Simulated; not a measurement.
# Grüneisen parameters and expansion of WC (Qusongite, P-6m2)

Wanted: mode Grüneisen parameters of WC (Qusongite) and a free-energy fit over volumes.

Method: DFT LDA, scalar-relativistic, plane waves, PAW; PAW set soft_1.

Report form: the programs' logs are mostly left out.

**1. The structure**

It takes space group P-6m2 (No. 187, hexagonal). Conventional cell: a = 2.907 Å, b = 2.907 Å, c = 2.837 Å, α = 90.00°, β = 90.00°, γ = 120.00°. Nearest to W lie 6 C at 2.20 Å. C has 6 W at 2.20 Å nearest. Farther neighbours are not listed.

**2. A first coarse run**

A cheap single point shows whether the cell is a metal or an insulator and how far it is from rest; that sets the k-mesh and the occupations of what follows.

input.yaml reads:

```yaml
crystal:
  lattice:
    - [2.9065, 0.0, 0.0]
    - [-1.45325, 2.5171028361, 0.0]
    - [0.0, 0.0, 2.8366]
  atoms:
    - { symbol: W, position: [0.0, 0.0, 0.0] }
    - { symbol: C, position: [0.6666666667, 0.3333333333, 0.5] }
kpoints:
  mp_grid: { grid: [9, 9, 6] }
hamiltonian:
  xc: lda
  pseudopotentials: { kind: paw, paw: { folder: soft_1 }, xc_functional: pbe }
scf:
  occupations: { method: gaussian, width: 0.1 }
  lower_state_search: "off"
output:
  forces: true
  stress: true
  eigenvalues: true
```

Launch:

```console
dft run input.yaml --threads 18 --pin off --max-ram 92160MiB --backend cuda --events-out ev --progress --plain --runs-dir out --max-vram 78GiB
```

Wall time 0.81 s (1 × NVIDIA GB200 with 18 threads of Arm Neoverse V2, shared host); peak memory 1 GiB; 1.6 s of CPU time.

This step gave:

- pressure: -9.566 GPa
- volume per atom: 10.38 Å³/atom
- gap on the k-mesh: 0 eV

The start is under -9.6 GPa at this level and looks like a metal on this mesh.

**3. A loose first relaxation**

The start is far from rest, so a relaxation with loose thresholds first brings it near the minimum.

input.yaml: that of step 2 with these lines changed.

```diff
@@ -9,3 +9,3 @@
 kpoints:
-  mp_grid: { grid: [9, 9, 6] }
+  mp_grid: { grid: [9, 9, 8] }
 hamiltonian:
@@ -20 +20,6 @@
   eigenvalues: true
+relax:
+  adjacent_minimum: "off"
+  f_tol: 0.05
+  max_steps: 80
+  cell: { stress_tol: 0.5 }
```

It took 2.9 s on 1 × NVIDIA GB200 with 18 threads; peak memory 1 GiB.

Relaxation path:

```tsv
step	energy less that of the first step (eV)	largest force component (eV/Å)	pressure (GPa)	volume (Å³)
1	0.0000	0.0000	-9.67	20.75
2	-0.0114	0.0000	5.68	20.00
3	-0.0154	0.0000	-0.11	20.28
4	-0.0159	0.0000	-0.22	20.28
5	-0.0159	0.0000	0.00	20.27
6*	-0.0152	0.0000	-0.04	20.27
```

Relaxation steps marked * repeat the geometry before them on a plane-wave basis chosen anew for their cell, so energy and pressure can jump there.

Forces are held to the 12 operations that the run works with; a distortion that breaks them can't arise in this run.

```tsv
conventional cell, symmetrised	before	after	change
a (Å)	2.907	2.885	-0.7 %
b (Å)	2.907	2.885	-0.7 %
c (Å)	2.837	2.811	-0.9 %
volume (Å³/atom)	10.38	10.13	-2.3 %
```

Final coordinates:

```
W C
1.0
     2.88539    0.00000    0.00000
    -1.44269    2.49882    0.00000
     0.00000    0.00000    2.81091
W C
1 1
Direct
  0.00000 0.00000 0.00000
  0.66667 0.33333 0.50000
```

Numbers from this step:

```yaml
pressure: -0.04369 GPa
volume_per_atom: 10.13 Å³/atom
```

The relaxation ends with a pressure of -0.04 GPa.

**4. Relaxation**

Phonons are second derivatives about a minimum, so cell and atoms are relaxed first, inside the symmetry of the start.

input.yaml, the sections that differ from step 3:

```yaml
crystal:
  lattice:
    - [2.8853862745, 0.0, 0.0]
    - [-1.4426931373, 2.4988178135, 0.0]
    - [0.0, 0.0, 2.8109142861]
  atoms:
    - { symbol: W, position: [0.0, 0.0, 0.0] }
    - { symbol: C, position: [0.6666666667, 0.3333333333, 0.5] }
kpoints:
  mp_grid: { grid: [18, 18, 14] }
relax:
  adjacent_minimum: "off"
  f_tol: 0.005
  max_steps: 80
  cell: { stress_tol: 0.05 }
# hamiltonian, scf, output: as in step 3
```

The job ended after 3.6 s (1 × NVIDIA GB200 with 18 threads; peak memory 1.1 GiB; 19 s of CPU time).

Little changed from the start: no atom moved by 0.005 Å and no cell edge by 0.1 %.

Numbers from this step:

```
pressure : -0.001267 GPa
```

**5. Tight relaxation**

The relaxation is repeated with tighter thresholds on force and stress, since phonons are sensitive to what is left; a change of mesh or smearing in the input moves the cell too.

input.yaml, the sections that differ from step 4:

```yaml
crystal:
  lattice:
    - [2.8839095833, 0.0, 0.0]
    - [-1.4419547917, 2.4975389613, 0.0]
    - [0.0, 0.0, 2.8128730691]
  atoms:
    - { symbol: W, position: [0.0, 0.0, 0.0] }
    - { symbol: C, position: [0.6666666667, 0.3333333333, 0.5] }
kpoints:
  mp_grid: { grid: [18, 18, 16] }
scf:
  occupations: { method: methfessel_paxton, width: 0.2 }
  lower_state_search: "off"
relax:
  adjacent_minimum: "off"
  f_tol: 0.001
  max_steps: 60
  cell: { stress_tol: 0.01 }
# hamiltonian, output: as in step 4
```

Elapsed: 4 s, on 1 × NVIDIA GB200 with 18 threads; peak memory 1 GiB.

Little changed from the start: no atom moved by 0.005 Å and no cell edge by 0.1 %.

This step gave:

```yaml
pressure: 7.91e-4 GPa
```

The residual pressure is 7.9e-4 GPa, small enough for phonons.

**6. Phonons, V/V0 1**

The same q-mesh and k-mesh are kept at every volume, so that much of their error can cancel in the differences.

input.yaml, the sections that differ from step 5:

```yaml
crystal:
  lattice:
    - [2.8839313693, 0.0, 0.0]
    - [-1.4419656847, 2.4975578285, 0.0]
    - [0.0, 0.0, 2.8128253391]
  atoms:
    - { symbol: W, position: [0.0, 0.0, 0.0] }
    - { symbol: C, position: [0.6666666667, 0.3333333333, 0.5] }
output:
  eigenvalues: true
phonons:
  method: dfpt
  qmesh: [3, 3, 4]
  temperatures: { t_max: 1000, t_step: 50 }
  qpath:
    path:
      - [[0.0, 0.0, 0.0], [0.5, 0.0, 0.0], [0.33333333, 0.33333333, 0.0], [0.0, 0.0, 0.0], [0.0, 0.0, 0.5], [0.5, 0.0, 0.5], [0.33333333, 0.33333333, 0.5], [0.0, 0.0, 0.5]]
      - [[0.5, 0.0, 0.5], [0.5, 0.0, 0.0]]
      - [[0.33333333, 0.33333333, 0.0], [0.33333333, 0.33333333, 0.5]]
    npoints: 10
# kpoints, hamiltonian, scf: as in step 5
# relax: removed
```

The job ended after 6.5 s (1 × NVIDIA GB200 with 18 threads; peak memory 1.9 GiB).

This step gave:

```
Γ frequencies                            : 0, 0, 0, 601.3, 626.6, 626.6 cm⁻¹ (negative: imaginary)
lowest frequency on the path             : 0 cm⁻¹
zero-point energy                        : 0.1611 eV/cell
point group                              : -6m2
highest frequency                        : 768.3 cm⁻¹
Debye temperature from the second moment : 910 K
```

No LO-TO term. Phonon branches along the path, in cm⁻¹:

```tsv
point	branch 1	branch 2	branch 3	branch 4	branch 5	branch 6
Γ	0	0	0	601	627	627
halfway	125	138	203	623	631	676
M	172	192	273	607	658	716
halfway	194	197	264	614	661	702
K	202	225	247	623	663	688
halfway	146	154	218	624	638	681
Γ	0	0	0	601	627	627
halfway	126	126	212	591	591	721
A	181	181	290	558	558	768
halfway	202	213	270	602	624	743
L	214	236	254	647	686	702
halfway	217	232	252	658	691	691
H	223	224	250	670	678	697
halfway	208	217	265	615	639	733
A	181	181	290	558	558	768
jump to L	214	236	254	647	686	702
halfway	194	227	255	625	646	724
M	172	192	273	607	658	716
jump to K	202	225	247	623	663	688
halfway	224	230	234	665	666	670
H	223	224	250	670	678	697
```

Tetrahedra on 27 27 24, mean over bins of 10 cm⁻¹. Phonon density of states against wavenumber; read off at these points:

```tsv
wavenumber (cm⁻¹)	phonon density of states (1/cm⁻¹/cell)
5	0
35	1.8e-4
55	5.0e-4
85	0.00135
105	0.0023
135	0.00483
165	0.0112
185	0.0219
205	0.0329
215	0.0328
245	0.0294
255	0.0324
265	0.0116
295	0
315	0
345	0
375	0
395	0
425	0
455	0
475	0
505	0
525	0
555	4.0e-5
585	0.00414
605	0.0103
615	0.0348
635	0.0198
655	0.0342
665	0.0202
685	0.0152
695	0.0211
715	0.0202
735	0.00409
765	0.0013
```

Harmonic. Thermo, by row:

```tsv
T (K)	F_vib (meV/atom)	S (J/mol-atom/K)	C_V (J/mol-atom/K)
0	80.53	0	0
50	80.48	0.424	1.482
100	79.67	2.987	6.365
150	77.28	6.278	9.94
200	73.17	9.55	12.87
250	67.4	12.69	15.31
300	60.05	15.66	17.24
350	51.2	18.44	18.73
400	40.97	21.01	19.86
450	29.46	23.41	20.74
500	16.74	25.63	21.42
550	2.92	27.7	21.95
600	-11.94	29.62	22.38
650	-27.76	31.43	22.72
700	-44.49	33.12	23
750	-62.08	34.72	23.24
800	-80.46	36.23	23.43
850	-99.61	37.65	23.59
900	-119.5	39	23.73
950	-140	40.29	23.85
1000	-161.2	41.52	23.95
```

The modes has structure finer than the step of the table below, so its rows give means over 25 cm⁻¹, whole bins alone (the curve runs from -10 to 801 cm⁻¹). Peaks (cm⁻¹: height): C 617.5: 0.0331, 653.2: 0.0319, 709.3: 0.0199; W 209.4: 0.0330, 250.2: 0.0331.

Phonopy on the run's constants, 21x21x21 mesh, Gaussian sigma 5.8 cm⁻¹. The modes by wavenumber; means over each step; values in 1/cm⁻¹/cell:

```tsv
wavenumber (cm⁻¹)	C	W
25	6.1e-6	1.0e-4
50	2.8e-5	4.3e-4
75	5.7e-5	9.8e-4
100	1.1e-4	0.00197
125	1.7e-4	0.00372
150	2.6e-4	0.00720
175	3.7e-4	0.0163
200	3.5e-4	0.0294
225	2.7e-4	0.0256
250	2.0e-4	0.0263
275	4.3e-5	0.00600
300	7.0e-7	1.8e-4
325	0	0
350	0	0
375	0	0
400	0	0
425	0	0
450	0	0
475	0	0
500	0	0
525	0	0
550	2.5e-4	2.2e-7
575	0.00280	3.1e-5
600	0.0106	2.5e-4
625	0.0277	6.9e-4
650	0.0276	4.5e-4
675	0.0165	1.8e-4
700	0.0192	1.3e-4
725	0.0100	8.6e-5
750	0.00286	2.5e-5
775	4.6e-4	2.2e-6
```

No LO-TO term. Modes at Γ, with each element's share of the kinetic energy:

```tsv
mode	frequency (cm⁻¹)	symmetry	W %	C %
1	0.0	-	94	6
2	0.0	-	94	6
3	0.0	-	94	6
4	601.3	A2''	6	94
5	626.6	E'	6	94
6	626.6	E'	6	94
```

Displacements in mode 4 (601.3 cm⁻¹), the largest set to 1:
```
W1   0.00  0.00 -0.07
C2   0.00  0.00  1.00
```

Displacements in mode 5 (626.6 cm⁻¹), the largest set to 1:
```
W1  -0.07  0.00  0.00
C2   1.00  0.00  0.00
```

No mode is imaginary beyond numerical noise at the solved wavevectors.

**7. A cell at another volume, V/V0 1.015**

The volume is fixed at the new value while shape and atoms relax, so that only the volume differs between members of the series.

input.yaml, the sections that differ from step 6:

```yaml
crystal:
  lattice:
    - [2.8982795227, 0.0, 0.0]
    - [-1.4491397614, 2.5099836939, 0.0]
    - [0.0, 0.0, 2.8268197254]
  atoms:
    - { symbol: W, position: [0.0, 0.0, 0.0] }
    - { symbol: C, position: [0.6666666667, 0.3333333333, 0.5] }
output:
  forces: true
  stress: true
  eigenvalues: true
relax:
  adjacent_minimum: "off"
  f_tol: 0.001
  max_steps: 60
  cell: { stress_tol: 0.01, fix: [volume] }
# kpoints, hamiltonian, scf: as in step 6
# phonons: removed
```

It took 4 s on 1 × NVIDIA GB200 with 18 threads; peak memory 1.1 GiB.

Little changed from the start: no atom moved by 0.005 Å and no cell edge by 0.1 %.

**8. Phonons, V/V0 1.015**

input.yaml, the sections that differ from step 7:

```yaml
crystal:
  lattice:
    - [2.8995700285, 0.0, 0.0]
    - [-1.4497850143, 2.5111013047, 0.0]
    - [0.0, 0.0, 2.8243040313]
  atoms:
    - { symbol: W, position: [0.0, 0.0, 0.0] }
    - { symbol: C, position: [0.6666666667, 0.3333333333, 0.5] }
output:
  eigenvalues: true
phonons:
  method: dfpt
  qmesh: [3, 3, 4]
  temperatures: { t_max: 1000, t_step: 50 }
  qpath:
    path:
      - [[0.0, 0.0, 0.0], [0.5, 0.0, 0.0], [0.33333333, 0.33333333, 0.0], [0.0, 0.0, 0.0], [0.0, 0.0, 0.5], [0.5, 0.0, 0.5], [0.33333333, 0.33333333, 0.5], [0.0, 0.0, 0.5]]
      - [[0.5, 0.0, 0.5], [0.5, 0.0, 0.0]]
      - [[0.33333333, 0.33333333, 0.0], [0.33333333, 0.33333333, 0.5]]
    npoints: 10
# kpoints, hamiltonian, scf: as in step 7
# relax: removed
```

It took 7.1 s on 1 × NVIDIA GB200 with 18 threads; peak memory 1.9 GiB.

No LO-TO term. Phonon branches along the path, in cm⁻¹:

```tsv
point	branch 1	branch 2	branch 3	branch 4	branch 5	branch 6
Γ	0	0	0	582	612	612
halfway	123	135	198	608	612	662
M	169	188	266	593	640	702
halfway	191	192	257	600	642	688
K	197	220	241	608	644	673
halfway	144	150	213	610	619	667
Γ	0	0	0	582	612	612
halfway	124	124	207	576	576	702
A	177	177	284	543	543	750
halfway	198	208	264	587	609	725
L	209	231	249	632	672	685
halfway	211	226	248	644	673	676
H	217	219	246	656	660	682
halfway	203	212	260	600	624	715
A	177	177	284	543	543	750
jump to L	209	231	249	632	672	685
halfway	190	223	249	610	629	708
M	169	188	266	593	640	702
jump to K	197	220	241	608	644	673
halfway	218	225	229	650	651	652
H	217	219	246	656	660	682
```

No mode is imaginary beyond numerical noise at the solved wavevectors. The highest zone-centre mode (no LO–TO term) moved by -2.4 % for a volume change of +1.5 %.

**9. A cell at another volume, V/V0 0.985**

The cell differs from the one that the last finished run ended in (a 2.900 → 2.869 Å, b 2.900 → 2.869 Å, c 2.824 → 2.799 Å).

input.yaml, the sections that differ from step 8:

```yaml
crystal:
  lattice:
    - [2.8694390072, 0.0, 0.0]
    - [-1.4347195036, 2.4850070749, 0.0]
    - [0.0, 0.0, 2.7986902998]
  atoms:
    - { symbol: W, position: [0.0, 0.0, 0.0] }
    - { symbol: C, position: [0.6666666667, 0.3333333333, 0.5] }
output:
  forces: true
  stress: true
  eigenvalues: true
relax:
  adjacent_minimum: "off"
  f_tol: 0.001
  max_steps: 60
  cell: { stress_tol: 0.01, fix: [volume] }
# kpoints, hamiltonian, scf: as in step 8
# phonons: removed
```

Elapsed: 4.8 s, on 1 × NVIDIA GB200 with 18 threads; peak memory 1 GiB.

Little changed from the start: no atom moved by 0.005 Å and no cell edge by 0.1 %.

**10. Phonons, V/V0 0.985**

Phonons at this volume give one point of F(V, T); meshes stay fixed along the series.

input.yaml, the sections that differ from step 9:

```yaml
crystal:
  lattice:
    - [2.8681672725, 0.0, 0.0]
    - [-1.4340836363, 2.4839057203, 0.0]
    - [0.0, 0.0, 2.8011727078]
  atoms:
    - { symbol: W, position: [0.0, 0.0, 0.0] }
    - { symbol: C, position: [0.6666666667, 0.3333333333, 0.5] }
output:
  eigenvalues: true
phonons:
  method: dfpt
  qmesh: [3, 3, 4]
  temperatures: { t_max: 1000, t_step: 50 }
  qpath:
    path:
      - [[0.0, 0.0, 0.0], [0.5, 0.0, 0.0], [0.33333333, 0.33333333, 0.0], [0.0, 0.0, 0.0], [0.0, 0.0, 0.5], [0.5, 0.0, 0.5], [0.33333333, 0.33333333, 0.5], [0.0, 0.0, 0.5]]
      - [[0.5, 0.0, 0.5], [0.5, 0.0, 0.0]]
      - [[0.33333333, 0.33333333, 0.0], [0.33333333, 0.33333333, 0.5]]
    npoints: 10
# kpoints, hamiltonian, scf: as in step 9
# relax: removed
```

Run time: 6.8 s. Hardware: 1 × NVIDIA GB200 with 18 threads; peak memory 1.7 GiB.

No LO-TO term. Phonon branches along the path, in cm⁻¹:

```tsv
point	branch 1	branch 2	branch 3	branch 4	branch 5	branch 6
Γ	0	0	0	622	642	642
halfway	127	141	208	638	651	691
M	175	197	280	622	678	730
halfway	198	202	270	629	680	717
K	207	230	253	638	682	702
halfway	149	157	224	639	658	696
Γ	0	0	0	622	642	642
halfway	129	129	216	606	606	741
A	185	185	297	574	574	787
halfway	207	218	275	617	639	761
L	219	242	258	662	702	721
halfway	222	237	256	673	707	709
H	228	230	254	686	696	713
halfway	212	222	270	630	654	751
A	185	185	297	574	574	787
jump to L	219	242	258	662	702	721
halfway	198	231	262	640	663	740
M	175	197	280	622	678	730
jump to K	207	230	253	638	682	702
halfway	230	234	239	680	682	688
H	228	230	254	686	696	713
```

No mode is imaginary beyond numerical noise at the solved wavevectors. The highest zone-centre mode (no LO–TO term) moved by +2.5 % for a volume change of -1.5 %.

**11. A cell at another volume, V/V0 1.03**

input.yaml, the sections that differ from step 10:

```yaml
crystal:
  lattice:
    - [2.9124870023, 0.0, 0.0]
    - [-1.4562435012, 2.5222877322, 0.0]
    - [0.0, 0.0, 2.8406769062]
  atoms:
    - { symbol: W, position: [0.0, 0.0, 0.0] }
    - { symbol: C, position: [0.6666666667, 0.3333333333, 0.5] }
output:
  forces: true
  stress: true
  eigenvalues: true
relax:
  adjacent_minimum: "off"
  f_tol: 0.001
  max_steps: 60
  cell: { stress_tol: 0.01, fix: [volume] }
# kpoints, hamiltonian, scf: as in step 10
# phonons: removed
```

Elapsed: 3.9 s, on 1 × NVIDIA GB200 with 18 threads; peak memory 1.1 GiB.

The steps of the relaxation:

```tsv
step	energy less that of the first step (eV)	largest force component (eV/Å)	pressure (GPa)	volume (Å³)
1	0.0000	0.0000	-11.81	20.87
2	0.0007	0.0000	-11.45	20.87
3	-0.0002	0.0000	-11.70	20.87
4*	-0.0002	0.0000	-11.70	20.87
```

Relaxation steps marked * repeat the geometry before them on a plane-wave basis chosen anew for their cell, so energy and pressure can jump there. Relaxation step 2 was tried and not accepted.

Forces are held to the 12 operations that the run works with; a distortion that breaks them can't arise in this run.

```tsv
conventional cell, symmetrised	before	after	change
a (Å)	2.912	2.915	+0.1 %
b (Å)	2.912	2.915	+0.1 %
c (Å)	2.841	2.836	-0.2 %
volume (Å³/atom)	10.43	10.43	-0.0 %
```

Final coordinates:

```xyz
2
Lattice="2.9151 0.0000 0.0000 -1.4575 2.5245 0.0000 0.0000 0.0000 2.8356" Properties=species:S:1:pos:R:3 pbc="T T T"
W     0.0000    0.0000    0.0000
C     1.4575    0.8415    1.4178
```

**12. Phonons, V/V0 1.03**

input.yaml, the sections that differ from step 11:

```yaml
crystal:
  lattice:
    - [2.9150835824, 0.0, 0.0]
    - [-1.4575417912, 2.5245364365, 0.0]
    - [0.0, 0.0, 2.8356185537]
  atoms:
    - { symbol: W, position: [0.0, 0.0, 0.0] }
    - { symbol: C, position: [0.6666666667, 0.3333333333, 0.5] }
output:
  eigenvalues: true
phonons:
  method: dfpt
  qmesh: [3, 3, 4]
  temperatures: { t_max: 1000, t_step: 50 }
  qpath:
    path:
      - [[0.0, 0.0, 0.0], [0.5, 0.0, 0.0], [0.33333333, 0.33333333, 0.0], [0.0, 0.0, 0.0], [0.0, 0.0, 0.5], [0.5, 0.0, 0.5], [0.33333333, 0.33333333, 0.5], [0.0, 0.0, 0.5]]
      - [[0.5, 0.0, 0.5], [0.5, 0.0, 0.0]]
      - [[0.33333333, 0.33333333, 0.0], [0.33333333, 0.33333333, 0.5]]
    npoints: 10
# kpoints, hamiltonian, scf: as in step 11
# relax: removed
```

It took 6.5 s on 1 × NVIDIA GB200 with 18 threads; peak memory 2 GiB; 28 s of CPU time.

No mode is imaginary beyond numerical noise at the solved wavevectors. The highest zone-centre mode (no LO–TO term) moved by -4.7 % for a volume change of +3.0 %.

**13. Relaxing at fixed volume, V/V0 0.97**

Each volume of the series is relaxed in shape and positions, since modes respond to internal strain as well.

The cell differs from the one that the last finished run ended in (a 2.915 → 2.855 Å, b 2.915 → 2.855 Å, c 2.836 → 2.784 Å).

input.yaml, the sections that differ from step 12:

```yaml
crystal:
  lattice:
    - [2.8547987576, 0.0, 0.0]
    - [-1.4273993788, 2.4723282468, 0.0]
    - [0.0, 0.0, 2.7844110192]
  atoms:
    - { symbol: W, position: [0.0, 0.0, 0.0] }
    - { symbol: C, position: [0.6666666667, 0.3333333333, 0.5] }
output:
  forces: true
  stress: true
  eigenvalues: true
relax:
  adjacent_minimum: "off"
  f_tol: 0.001
  max_steps: 60
  cell: { stress_tol: 0.01, fix: [volume] }
# kpoints, hamiltonian, scf: as in step 12
# phonons: removed
```

Elapsed: 3.8 s, on 1 × NVIDIA GB200 with 18 threads; peak memory 1.1 GiB.

Relaxation path:

```tsv
step	energy less that of the first step (eV)	largest force component (eV/Å)	pressure (GPa)	volume (Å³)
1	0.0000	0.0000	13.81	19.65
2	0.0005	0.0000	13.48	19.65
3	-0.0002	0.0000	13.69	19.65
4*	-0.0002	0.0000	13.69	19.65
```

Relaxation steps marked * repeat the geometry before them on a plane-wave basis chosen anew for their cell, so energy and pressure can jump there. Relaxation step 2 was tried and not accepted.

The run keeps the 12 symmetry operations that it works with, so distortions that break them were not tested.

```tsv
conventional cell, symmetrised	before	after	change
a (Å)	2.855	2.852	-0.1 %
b (Å)	2.855	2.852	-0.1 %
c (Å)	2.784	2.789	+0.2 %
volume (Å³/atom)	9.83	9.83	-0.0 %
```

The relaxed structure:

```cif
data_structure
_symmetry_space_group_name_H-M 'P 1'
_symmetry_Int_Tables_number 1
_cell_length_a 2.8523
_cell_length_b 2.8523
_cell_length_c 2.7893
_cell_angle_alpha 90.000
_cell_angle_beta 90.000
_cell_angle_gamma 120.000
_cell_volume 19.65
loop_
_atom_site_label
_atom_site_type_symbol
_atom_site_fract_x
_atom_site_fract_y
_atom_site_fract_z
_atom_site_occupancy
W1 W 0.00000 0.00000 0.00000 1
C2 C 0.66667 0.33333 0.50000 1
```

The cell shrank by 0.0 % in volume.

(Continued in part 2 of 2.)

[Logs are printed without paths, hosts, clocks, repeated set-up lines and the standing remarks that a program may print on its own settings, such as how far it seeks lower states.]

[Hosts, paths, dates, database ids (printed as entryN), source tags and the programs' standing remarks are cut or masked in the printed files.]

[A step with changed settings may run another functional than the one named; its input shows which.]

[Of the runs on displaced cells, only some may be shown.]
